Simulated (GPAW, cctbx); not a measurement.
## Reading charge transfer from structure factors

Sc3PPt, Pm-3m (no. 221), a = 4.7951 Å, b = 4.7951 Å, c = 4.7951 Å, α = 90.00°, β = 90.00°, γ = 90.00°.

```csv
atom,mult.,x,y,z
Pt1,1,0,0,0
Sc1,3,0,1/2,1/2
P1,1,1/2,1/2,1/2
```

The start was made by putting kin elements into a known structure type; the compound need not exist, or be stable, in this form.

Absolute values of the static structure factors of the conventional cell from DFT (PBE, GPAW) against free spherical atoms, in electrons:

```
hkl  d (Å)  free atoms  crystal
010  4.795       42.51    42.21
011  3.391       65.49    65.80
111  2.768      104.02   103.57
020  2.397      120.28   120.00
021  2.144       39.77    39.65
121  1.958       57.55    57.21
022  1.695      105.22   105.14
122  1.598       37.07    37.21
030  1.598       37.07    37.04
031  1.516       52.97    52.92
```

**Question.** Which way does charge move, and which reflections show it best?

Project each element's phase sum on the total phase. |F| rises if density moves to atoms that scatter in phase and falls if it moves to atoms that scatter against it; the rule is for low angles, since changes of shape take over beyond. Where all elements are in phase the terms compete, and the compactness of the donor's and the acceptor's density matters too.

| hkl | Pt in phase | Sc in phase | P in phase | change (e) | (%) |
| --- | --- | --- | --- | --- | --- |
| 010 | +1.0 | -1.0 | -1.0 | -0.30 | -0.7 |
| 011 | +1.0 | -1.0 | +1.0 | +0.31 | +0.5 |
| 111 | +1.0 | +3.0 | -1.0 | -0.45 | -0.4 |
| 020 | +1.0 | +3.0 | +1.0 | -0.28 | -0.2 |
| 021 | +1.0 | -1.0 | -1.0 | -0.12 | -0.3 |
| 121 | +1.0 | -1.0 | +1.0 | -0.34 | -0.6 |
| 022 | +1.0 | +3.0 | +1.0 | -0.08 | -0.1 |
| 122 | +1.0 | -1.0 | -1.0 | +0.14 | +0.4 |

Low-angle reflections that set elements apart and change by more than 0.05 e: 010, 011, 111, 021 and 121. The signs fit a gain of density on Pt and P and a loss on Sc, apart from 121. The best witness is 010, -0.7 %, where P enters with -1.0. The real-space density agrees: Voronoi charges Pt -0.16, Sc +0.22, P -0.50 e. The shortest bond, Sc–P, has Δρ = +0.07 e/Å³ at its midpoint.

Measured cost of the runs behind these results (Sc3PPt), on shared hosts:

| program | run | level | atoms | k-mesh | cutoff | hardware | wall time |
| --- | --- | --- | --- | --- | --- | --- | --- |
| GPAW | relaxation | PBE | 5 | 4×4×4 | 570 eV | 4 MPI ranks of Arm Neoverse N1 | 94 s |
| GPAW | SCF and density | PBE | 5 | 5×5×5 | 450 eV | 4 MPI ranks of Arm Neoverse N1 | 21 s |
| cctbx | structure factors | – | – | – | – | 1 thread of Arm Neoverse N1 | 0.46 s |

Each time is that of one step. Some steps read the files of earlier runs, which need not all be listed here.

[Outputs are excerpts: Python notices, other lines and further rows are left out; steps that failed or that the build refused (PBEsol, TPSS) are not shown.]

[Logs are printed without paths, hosts, clocks, repeated set-up lines and the standing remarks that a program may print on its own settings, such as how far it seeks lower states.]
